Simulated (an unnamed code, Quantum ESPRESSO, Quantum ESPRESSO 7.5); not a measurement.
## Screening and band shifts of 1T-CaBr2, 1 layer

How does 1T-CaBr2, 1 layer respond to a gate-like field without added charge?

Main program and level: Quantum ESPRESSO 7.5; plane-wave DFT, PBE, GBRV ultrasoft pseudopotentials (geometry and cross-check by the unnamed code with PAW datasets; geometry under PBE).

## (1) The starting structure

The cell holds 3 atoms: 2 Br and 1 Ca. Cell: a = 4.270 Å, b = 4.270 Å, c = 20.024 Å, α = 90.0°, β = 90.0°, γ = 120.0°. It derives from CaBr2. Vacuum lies along c.

This sheet is a model structure: its symmetry is held, and its stability is not tested here.

## (2) Relaxation with the unnamed code

The geometry comes first, from a plane-wave PAW code, so that the later runs on this slab share one structure.

Contents of input.yaml:

```yaml
crystal:
  lattice:
    - [4.27, 0.0, 0.0]
    - [-2.135, 3.6979284742, 0.0]
    - [0.0, 0.0, 20.0239250432]
  atoms:
    - { symbol: Br, position: [0.6666666667, 0.3333333333, 0.4244922003] }
    - { symbol: Ca, position: [0.0, 0.0, 0.5] }
    - { symbol: Br, position: [0.3333333333, 0.6666666667, 0.5755077997] }
kpoints:
  mp_grid: { grid: [6, 6, 1] }
hamiltonian:
  xc: pbe
scf:
  occupations: { method: fermi_dirac, width: 0.05 }
  convergence: { dr2_threshold: 1.0e-08 }
efield:
  axis: 3
  dipole_correction: true
  ramp_position: 0.97
  ramp_width: 0.04
relax:
  f_tol: 0.01
  cell: { fix: [c, alpha, beta] }
output:
  write_potential: true
  write_density: true
  volumetric_format: npy
```

Launch:

```console
$ dft run input.yaml --threads 4 --pin off --max-ram 8192MiB --backend cpu --events-out ev --progress --plain --runs-dir out
```

Numbers of over 12 decimals in the logs are rounded to 6 here.

Output:

```text
Warning: relax.cell: scf.convergence.dr2_threshold = 1e-8 eV is looser than the 3e-10 eV advised for a relaxation that steers and ends on the stress (1e-10 eV for each atom of the cell: 3). What an SCF threshold leaves in a stress goes as its square root, and in the free energy as the threshold itself, and one threshold admits the most on a small cell: [figures from the program's tests cut] Set scf.convergence.dr2_threshold to 3e-10 eV or tighter. The threshold is an SCF's pass mark: one that does not reach it within its budget of iterations ends unconverged, or closes short of it on a stop that the run arms, and scf.convergence.dr2_threshold's page says what that costs each kind of run
Engine: dft, aarch64-unknown-linux-gnu
Pseudopotentials: kind: paw
Pseudopotential: Br, paw, valence charge 7, recommended cutoff 420 eV (normal), Br.paw
Pseudopotential: Ca, paw, valence charge 10, recommended cutoff 420 eV (normal), Ca.paw
Functional definition: PBE
  parameter kappa = 0.804
  parameter beta = 0.066725
  exchange = pbe_x(kappa = kappa, mu = beta*pi^2/3)
  correlation = pbe_c(beta = beta)
Crystal: 3 atoms, lattice volume = 316.181 Å³
Basis set: ecut = 420 eV, 6181 PW (Γ), exchange–correlation on 60×60×270 points (8 copies of the dense FFT grid, shifted against one another)
Bands: 16, of which v1, the nominal top of the filled ones, is band 12 counted from 1 (11 counted from 0)
Symmetry: 6 space group operations
k-points: 7 of 36 (time reversal used)
Non-local potential: Br, projectors of the file, l = 0: 2, l = 1: 2, l = 2: 2
Non-local potential: Ca, projectors of the file, l = 0: 3, l = 1: 2, l = 2: 2
PAW form: soft (Blöchl's): semilocal exchange-correlation on the pseudo side does not see the compensation charge
PAW one-centre angular grid: Br, 110 points (default); XC on 64 Gauss nodes
PAW one-centre angular grid: Ca, 110 points (default); XC on 64 Gauss nodes
Initial density: superposition of atomic densities (neutral atoms: chi_scale 0, normalization atom), corrected by the library's trained network
Initial wavefunctions: pseudopotential atomic-orbital guess
Functional: x = pbe(κ = 0.804, μ = 0.219515), c = pbe(β = 0.066725)
SCF iter   1: F=—  HF=-7389.409137 eV  |F-HF|=—  |Δ(HF+E_count)|=         —  Δρ=3.50e-4  dr2=1.76e-3  ethr=1.77e-3  p=-0.000 e·Å  D=-6.90e-5 V/Å  ΔV_dip=0.00 eV  dr2_dipole=3.47e-7  V_vac-E_F(+/−)=4.92/4.91 eV  ⟨swp⟩=14.9  Hψ=1107  notcnv=0
efield: sawtooth ramp at fractional position 0.9700 (set: `efield.ramp_position`, or a place that a band, a saddle search or an elastic batch's reference lends), width 0.0400; the density the first Hamiltonian is built on has a dipole p = -0.000 e·Å; the dipole correction subtracts the counter field D = -6.90e-5 V/Å, which shifts the + side's vacuum level by +0.00 eV against the − side's; the planar-averaged density in the ramp window peaks in size at 7.5e-6 e/Å³
preconditioner: auto → Resta (q_TF=auto, 1.775 Å⁻¹)  ε∞=1.7  [insulator: Δε(μ)=5.046 eV  Ē_g=10.026 eV  σ=0.050 eV  W_gap=1.00  n_scr=28 (ndim 8)  ℏωp=8.4 eV  f_vac=0.671  D(μ)=0.00/eV (n_scr^D=0)  ε∞_Penn≈1.7  vacuum switching on, ρ_ref=7.3e-3 e/Å³]
SCF iter   2: F=—  HF=-7389.412138 eV  |F-HF|=—  |Δ(HF+E_count)|=   3.00e-3  Δρ=4.57e-4  dr2=1.90e-3  ethr=7.32e-6  p=0.000 e·Å  D=1.40e-4 V/Å  ΔV_dip=-0.00 eV  dr2_dipole=2.83e-7  V_vac-E_F(+/−)=4.98/4.98 eV  ⟨swp⟩=2.4  Hψ=270  notcnv=0
SCF iter   3: F=—  HF=-7389.411717 eV  |F-HF|=—  |Δ(HF+E_count)|=   4.22e-4  Δρ=2.11e-4  dr2=3.58e-4  ethr=7.32e-6  p=0.000 e·Å  D=4.36e-5 V/Å  ΔV_dip=-0.00 eV  dr2_dipole=2.71e-8  V_vac-E_F(+/−)=4.98/4.98 eV  ⟨swp⟩=2.3  Hψ=142  notcnv=0
SCF iter   4: F=—  HF=-7389.411738 eV  |F-HF|=—  |Δ(HF+E_count)|=   2.11e-5  Δρ=6.77e-5  dr2=3.99e-5  ethr=1.49e-6  p=0.000 e·Å  D=2.37e-6 V/Å  ΔV_dip=-0.00 eV  dr2_dipole=5.33e-10  V_vac-E_F(+/−)=4.99/4.99 eV  ⟨swp⟩=2.7  Hψ=193  notcnv=0
SCF iter   5: F=—  HF=-7389.411747 eV  |F-HF|=—  |Δ(HF+E_count)|=   9.02e-6  Δρ=1.98e-5  dr2=5.61e-6  ethr=1.66e-7  p=-0.000 e·Å  D=-3.97e-5 V/Å  ΔV_dip=0.00 eV  dr2_dipole=2.15e-8  V_vac-E_F(+/−)=4.99/4.99 eV  ⟨swp⟩=2.0  Hψ=146  notcnv=0
SCF iter   6: F=—  HF=-7389.411614 eV  |F-HF|=—  |Δ(HF+E_count)|=   1.33e-4  Δρ=1.16e-5  dr2=1.57e-6  ethr=2.34e-8  p=0.000 e·Å  D=2.24e-5 V/Å  ΔV_dip=-0.00 eV  dr2_dipole=8.39e-9  V_vac-E_F(+/−)=4.99/4.99 eV  ⟨swp⟩=2.4  Hψ=147  notcnv=0
SCF iter   7: F=—  HF=-7389.411613 eV  |F-HF|=—  |Δ(HF+E_count)|=   4.07e-7  Δρ=5.23e-6  dr2=3.24e-7  ethr=6.55e-9  p=-0.000 e·Å  D=-1.16e-5 V/Å  ΔV_dip=0.00 eV  dr2_dipole=1.89e-9  V_vac-E_F(+/−)=4.99/4.99 eV  ⟨swp⟩=2.4  Hψ=150  notcnv=0
SCF iter   8: F=—  HF=-7389.411613 eV  |F-HF|=—  |Δ(HF+E_count)|=   9.34e-8  Δρ=1.00e-6  dr2=1.18e-8  ethr=1.35e-9  p=0.000 e·Å  D=3.59e-7 V/Å  ΔV_dip=-0.00 eV  dr2_dipole=3.51e-12  V_vac-E_F(+/−)=4.99/4.99 eV  ⟨swp⟩=2.0  Hψ=154  notcnv=0
SCF iter   9: F=-7389.411613 eV  HF=-7389.411613 eV  |F-HF|=1.62e-10  |Δ(HF+E_count)|=   3.29e-9  Δρ=1.96e-7  dr2=3.03e-10  ethr=4.17e-11  p=0.000 e·Å  D=1.33e-7 V/Å  ΔV_dip=-0.00 eV  dr2_dipole=5.26e-14  V_vac-E_F(+/−)=4.99/4.99 eV  ⟨swp⟩=9.3  Hψ=741  notcnv=0
SCF 1 converged in 9 iterations: F = -7389.411613 eV  dr2 = 3.03e-10
  greatest PAW one-centre occupation: 0.995 electrons in one spin orbital (limit 2), on the Ca atom at site 1 (counted from 0), in its partial waves of l = 0
relax step   1: F+E_penalty+E_count = -7389.41161306 eV  Δ(F+E_penalty+E_count) = +0.000e0 eV  max|allowed force component| = 2.252e-1 eV/Å  Δτ_max = 0.0000 Å  P = +0.317 GPa  Ω = 316.181 Å³  fix = [c, alpha, beta]  reactions: c +0.345 GPa  (9 SCF iters, accepted)
Crystal: 3 atoms, lattice volume = 315.931 Å³
Basis set: ecut = 420 eV, 6169 PW (Γ), exchange–correlation on 60×60×270 points (8 copies of the dense FFT grid, shifted against one another)
Initial density: handed on by an earlier stage of this run
Initial wavefunctions: those handed on with the density
iter 1 solved again at ethr=9.86e-5 eV; its pass at ethr=3.10e-3 eV (dr2=2.37e-2 eV) is discarded
SCF iter   1: F=—  HF=-7389.426681 eV  |F-HF|=—  |Δ(HF+E_count)|=         —  Δρ=1.40e-3  dr2=2.33e-2  ethr=9.86e-5  p=0.000 e·Å  D=2.08e-7 V/Å  ΔV_dip=-0.00 eV  dr2_dipole=6.71e-13  V_vac-E_F(+/−)=5.01/5.01 eV  ⟨swp⟩=1.9  Hψ=849  notcnv=0
[...]
preconditioner: auto → Resta (q_TF=auto, 1.774 Å⁻¹)  ε∞=1.7  [insulator: Δε(μ)=4.991 eV  Ē_g=9.900 eV  σ=0.050 eV  W_gap=1.00  n_scr=28 (ndim 8)  ℏωp=8.3 eV  f_vac=0.665  D(μ)=0.00/eV (n_scr^D=0)  ε∞_Penn≈1.7  vacuum switching on, ρ_ref=7.1e-3 e/Å³]
SCF iter   2: F=—  HF=-7389.424451 eV  |F-HF|=—  |Δ(HF+E_count)|=   7.69e-4  Δρ=2.16e-4  dr2=1.52e-4  ethr=1.22e-5  p=0.000 e·Å  D=4.23e-7 V/Å  ΔV_dip=-0.00 eV  dr2_dipole=8.99e-13  V_vac-E_F(+/−)=5.07/5.07 eV  ⟨swp⟩=2.0  Hψ=162  notcnv=0
SCF iter   3: F=—  HF=-7389.424426 eV  |F-HF|=—  |Δ(HF+E_count)|=   2.46e-5  Δρ=9.57e-5  dr2=3.41e-5  ethr=6.32e-7  p=0.000 e·Å  D=9.83e-8 V/Å  ΔV_dip=-0.00 eV  dr2_dipole=2.71e-13  V_vac-E_F(+/−)=5.07/5.07 eV  ⟨swp⟩=2.0  Hψ=170  notcnv=0
SCF iter   4: F=—  HF=-7389.424445 eV  |F-HF|=—  |Δ(HF+E_count)|=   1.85e-5  Δρ=1.24e-5  dr2=5.13e-7  ethr=1.42e-7  p=0.000 e·Å  D=4.95e-7 V/Å  ΔV_dip=-0.00 eV  dr2_dipole=8.38e-13  V_vac-E_F(+/−)=5.07/5.07 eV  ⟨swp⟩=2.4  Hψ=176  notcnv=0
SCF iter   5: F=—  HF=-7389.424315 eV  |F-HF|=—  |Δ(HF+E_count)|=   1.30e-4  Δρ=2.30e-6  dr2=1.82e-8  ethr=2.14e-9  p=-0.000 e·Å  D=-9.26e-8 V/Å  ΔV_dip=0.00 eV  dr2_dipole=1.62e-12  V_vac-E_F(+/−)=5.07/5.07 eV  ⟨swp⟩=2.3  Hψ=177  notcnv=0
SCF iter   6: F=-7389.424315 eV  HF=-7389.424315 eV  |F-HF|=5.20e-10  |Δ(HF+E_count)|=   1.18e-8  Δρ=5.08e-7  dr2=7.19e-10  ethr=4.17e-11  p=0.000 e·Å  D=5.51e-7 V/Å  ΔV_dip=-0.00 eV  dr2_dipole=1.34e-12  V_vac-E_F(+/−)=5.07/5.07 eV  ⟨swp⟩=9.0  Hψ=713  notcnv=0
SCF 3 converged in 6 iterations: F = -7389.424315 eV  dr2 = 7.19e-10
relax step   3: F+E_penalty+E_count = -7389.42431530 eV  Δ(F+E_penalty+E_count) = -4.174e-3 eV  max|allowed force component| = 2.231e-3 eV/Å  Δτ_max = 0.0348 Å  P = +0.021 GPa  Ω = 317.206 Å³  energy of the carried Pulay correction = -1.734e-5 eV  fix = [c, alpha, beta]  reactions: c -0.003 GPa  (6 SCF iters, accepted)
Initial wavefunctions: pseudopotential atomic-orbital guess (no wavefunctions were taken with the density)
iter 1 solved again at ethr=1.49e-5 eV; its pass at ethr=3.10e-3 eV (dr2=3.58e-3 eV) is discarded
SCF iter   1: F=—  HF=-7389.424435 eV  |F-HF|=—  |Δ(HF+E_count)|=         —  Δρ=3.95e-6  dr2=1.80e-8  ethr=1.49e-5  p=0.000 e·Å  D=5.51e-7 V/Å  ΔV_dip=-0.00 eV  dr2_dipole=1.56e-12  V_vac-E_F(+/−)=5.07/5.07 eV  ⟨swp⟩=3.1  Hψ=1321  notcnv=0
efield: sawtooth ramp at fractional position 0.9700 (set: `efield.ramp_position`, or a place that a band, a saddle search or an elastic batch's reference lends), width 0.0400; the density the first Hamiltonian is built on has a dipole p = 0.000 e·Å; the dipole correction subtracts the counter field D = 5.51e-7 V/Å, which shifts the + side's vacuum level by -0.00 eV against the − side's; the planar-averaged density in the ramp window peaks in size at 7.1e-8 e/Å³
eigensolver tolerance schedule: the retry pair's looser diagonalisation over-reported the residual by 199156.91 of it (diagonalisation noise at an unbounded share of the residual, at the tolerance the schedule requests for it); recorded, not acted on — ethr = c·dr2/N_el stays at c = 1.0e-1
preconditioner: auto → Resta (q_TF=auto, 1.774 Å⁻¹)  ε∞=1.7  [insulator: Δε(μ)=5.023 eV  Ē_g=9.933 eV  σ=0.050 eV  W_gap=1.00  n_scr=28 (ndim 8)  ℏωp=8.3 eV  f_vac=0.665  D(μ)=0.00/eV (n_scr^D=0)  ε∞_Penn≈1.7  vacuum switching on, ρ_ref=7.2e-3 e/Å³]
SCF iter   2: F=—  HF=-7389.424332 eV  |F-HF|=—  |Δ(HF+E_count)|=   1.03e-4  Δρ=2.12e-6  dr2=6.33e-9  ethr=4.17e-11  p=0.000 e·Å  D=1.14e-7 V/Å  ΔV_dip=-0.00 eV  dr2_dipole=1.26e-14  V_vac-E_F(+/−)=5.07/5.07 eV  ⟨swp⟩=10.4  Hψ=1088  notcnv=0
SCF iter   3: F=-7389.424333 eV  HF=-7389.424332 eV  |F-HF|=7.38e-7  |Δ(HF+E_count)|=   3.00e-7  Δρ=1.41e-6  dr2=2.38e-9  ethr=2.64e-11  p=0.000 e·Å  D=1.64e-7 V/Å  ΔV_dip=-0.00 eV  dr2_dipole=9.60e-18  V_vac-E_F(+/−)=5.07/5.07 eV  ⟨swp⟩=6.1  Hψ=628  notcnv=0
SCF 4 converged in 3 iterations: F = -7389.424333 eV  dr2 = 2.38e-9
relax step   4: F+E_penalty+E_count = -7389.42433323 eV  Δ(F+E_penalty+E_count) = -1.793e-5 eV  max|allowed force component| = 2.223e-3 eV/Å  Δτ_max = 0.0000 Å  P = +0.021 GPa  Ω = 317.206 Å³  fix = [c, alpha, beta]  reactions: c -0.004 GPa  stress off target by 3.28e-2 GPa on what of the cell is left free  SCF on the basis re-selected at this cell (its energy is not comparable with the rows above)  (3 SCF iters)
basis re-selected at this cell: Δ(F+E_penalty+E_count) = -1.793e-5 eV, ΔP = -0.000 GPa vs the last step (what re-selecting the basis moved, of the pressure what is left beyond the Pulay correction that the steps carried, after the strain that the cell walked since its last selection, with what the two solves' SCF thresholds leave and, on support functions, any second-order correction that the steps lacked; it is no m [...]
WARN: The input density's exchange-correlation potential varies sharply where the density is thin. Do not read a vacuum level from v_tot or v_xc, or from such a field of the output density. On a cell that repeats whose density bears no net charge and no dipole along the vacuum's axis use v_es (v_loc + v_h of the components); under efield.dipole_correction with no amplitude use v_es + v_field, which holds any external [...]
SCF converged after 3 iterations
Free energy (F): -7389.424333 eV
Harris-Foulkes:  -7389.424332 eV  (|F-HF|=7.38e-7)
Internal energy: -7389.424333 eV  (E = F + TS)
E sigma→0 (E₀):  -7389.424333 eV
Fermi energy:    -2.153278 eV
Dipole field:    D = 0.000000 V/Å  (p = 0.000000 e·Å, saw-weighted, corrected)
Work function:   Φ+ = 5.0735 eV   Φ− = 5.0735 eV
Levels:          The Fermi level and band energies are counted from a zero that moves with the ramp; work functions are not
--- Per-component energies (eV) ---
  E_band       = -368.519652
  E_kinetic    = 544.732746
  E_local      = -7795.163534  (includes V_loc(G=0)·N_el)
  E_nonlocal   = 204.005020
  E_hartree    = 3572.413960
  E_xc         = -667.063486
  E_vxc        = -379.290012  (∫ρ·V_xc dr)
  E_paw        = -5351.530230  (= ΣΔE_a)
  E_vpaw       = -87.633156  (= ΣTr[D̂ρ^β])
  E_aug_tail   = -0.000006  (compensation charges beyond the density's cutoff)
  E_efield     = 0.000000  (sawtooth field / dipole correction)
  E_vefield    = -0.000001  (∫n·V_field dr)
  E_ewald      = 2103.181197
  E_smearing   = -0.000000  (= −TS)
  E_closure    = 0.000000  (closes the sum)
  Σ components = -7389.424333   (vs F -7389.424333, Δ=0.00e0)
--- Forces (eV/Å), atoms counted from 1 ---
  atom   1  Br     0.00000000    -0.00000000     0.00222310
  atom   2  Ca     0.00000000     0.00000000    -0.00000315
  atom   3  Br    -0.00000000     0.00000000    -0.00221960
  max |Σ_I F_I| component: 3.53e-7 eV/Å
--- Stress (GPa, compression-positive) ---
        0.032776      -0.000000      -0.000000
       -0.000000       0.032776      -0.000000
       -0.000000      -0.000000      -0.003548
  P = ⅓ Tr σ = 0.0207 GPa (0.207 kbar)
--- Band table (eV; the first three rows and the last of 7) ---
  k-point 0: bands = [... 8 lower, -5.3896, -4.8114, -4.6923, -4.6923, 0.5874, 1.0349, 1.0349, 1.4804]
  k-point 1: bands = [... 8 lower, -5.3841, -5.1305, -4.8228, -4.6974, 0.7689, 1.2956, 1.3324, 1.5264]
  k-point 2: bands = [... 8 lower, -5.4355, -5.3577, -5.0776, -4.8342, 0.4694, 1.7149, 1.7959, 2.0269]
  k-point 6: bands = [... 8 lower, -6.0358, -5.4088, -5.1582, -5.1582, 1.3087, 1.4867, 1.4867, 2.5001]
--- Relaxed structure (3 steps of the walk, 3 accepted, 1 SCFs on fresh bases) ---
  F+E_penalty+E_count = -7389.42433323 eV   max|allowed force component| = 2.223e-3 eV/Å   (the final SCF, on the basis selected at the relaxed cell)
  cell:  # Å, volume = 317.2055 Å³
    - [4.276913, 0.0, 0]
    - [-2.138457, 3.703916, 0]
    - [0, 0, 20.0239250432]
  atoms:
    - { symbol: Br, position: [0.666667, 0.333333, 0.421853] }
    - { symbol: Ca, position: [0, 0, 0.500000] }
    - { symbol: Br, position: [0.333333, 0.666667, 0.578147] }
```

Elapsed: 3.4 s, on 4 threads of Arm Neoverse V2, shared host; peak memory 0.39 GiB.

Relaxation path:

```csv
step,energy less that of the first step (eV),largest force component (eV/Å),pressure (GPa),volume (Å³)
1,0.0000,0.2252,0.32,316.18
2,-0.0085,0.1217,-0.11,315.93
3,-0.0127,0.0022,0.02,317.21
4*,-0.0127,0.0022,0.02,317.21
```

Relaxation steps marked * repeat the geometry before them on a plane-wave basis chosen anew for their cell, so energy and pressure can jump there.

Forces are held to the 6 operations that the run works with; a distortion that breaks them can't arise in this run.

```csv
cell as run,before,after,change
a (Å),4.270,4.277,+0.2 %
b (Å),4.270,4.277,+0.2 %
```

The atoms that moved most (Å, along periodic axes as changes of fractional coordinates times the final cell, across vacuum about the mean position):

```csv
atom,dx,dy,dz,length
Br1,0.000,0.000,-0.053,0.053
Br3,0.000,0.000,0.053,0.053
```

The relaxed structure:

```xyz
3
Lattice="4.2769 0.0000 0.0000 -2.1385 3.7039 0.0000 0.0000 0.0000 20.0239" Properties=species:S:1:pos:R:3
Br    2.1385    1.2346    8.4472
Ca    0.0000    0.0000   10.0120
Br    0.0000    2.4693   11.5768
```

Numbers from this step:

```
free energy                                                      : -7389.4243 eV
Fermi energy                                                     : -2.153 eV
gap by band count                                                : 5.023 eV
symmetry operations                                              : 6
dipole along the normal                                          : 2.82e-7 e·Å
vacuum level at the upper face over a Fermi level inside the gap : 5.073 eV
vacuum level at the lower face over a Fermi level inside the gap : 5.073 eV
```

[end of part 1 of 6]

[Logs are printed without paths, hosts, clocks, repeated set-up lines and the standing remarks that a program may print on its own settings, such as how far it seeks lower states.]

[Hosts, paths, dates, database ids (printed as entryN), source tags and the programs' standing remarks are cut or masked in the printed files.]

[Maps of the electrostatic potential energy from the unnamed code leave out the sawtooth potential of an applied field or a dipole correction, so their vacuum need not be flat; planar profiles and work functions include it.]
